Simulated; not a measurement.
# Calculated records

```
! title: SiPb (model cell, started as zinc blende): from the cell to its phonons
! method: DFT PBEsol, scalar-relativistic, plane waves, PAW
! program: unnamed code
! settings of one run: cutoff 420 eV, 12×12×12 k-mesh, 4×4×4 q-mesh, Methfessel-Paxton occupations, smearing width 0.2 eV
! cost: 3 runs, 66 s in all on 8 threads of AMD EPYC 9R45, shared host (the runs of this entry)
! notes: The structure was built from a prototype and need not be the compound’s stable phase. The program’s warnings: eigensolver not converged and phonon interpolation lacks quadrupole term. With no gap, or one that is small against the smearing, the frequencies hang on the k mesh and the smearing, most of all near Kohn anomalies. Spin-orbit coupling is left out, which can matter for the heavy elements here. A phonon run warned that its eigensolver left some bands unconverged in a pass. The starting cell was built on a prototype and not taken from a measurement, so the phase need not exist. These are harmonic frequencies at zero temperature: [rest of the remark cut]
! space group (within 0.01 Å): F-43m
! volume per atom: 29.6 Å³
! electronic character: no gap on this mesh
! highest optical mode at the zone centre (no LO-TO term): 281 cm⁻¹
! lowest optical zone-centre mode: 281 cm⁻¹
! lowest mode on the q mesh (acoustic modes at Γ apart): 29.7 cm⁻¹
! highest frequency on the path or at a solved wavevector: 309 cm⁻¹
! zero-point energy per atom: 32.6 meV
! heat capacity at 300 K: 23.0 J/(mol atoms K)
! vibrational entropy at 300 K: 38.3 J/(mol atoms K)
! Debye temperature (second moment): 390 K
! imaginary modes on the 4×4×4 q mesh: none
CELL_PARAMETERS angstrom
0.00000 3.09372 3.09372
3.09372 0.00000 3.09372
3.09372 3.09372 0.00000
ATOMIC_POSITIONS crystal
Pb 0.00000 0.00000 0.00000
Si 0.25000 0.25000 0.25000
```

[Logs are printed without paths, hosts, clocks, repeated set-up lines and the standing remarks that a program may print on its own settings, such as how far it seeks lower states.]

[Hosts, paths, dates, database ids (printed as entryN), source tags and the programs' standing remarks are cut or masked in the printed files.]
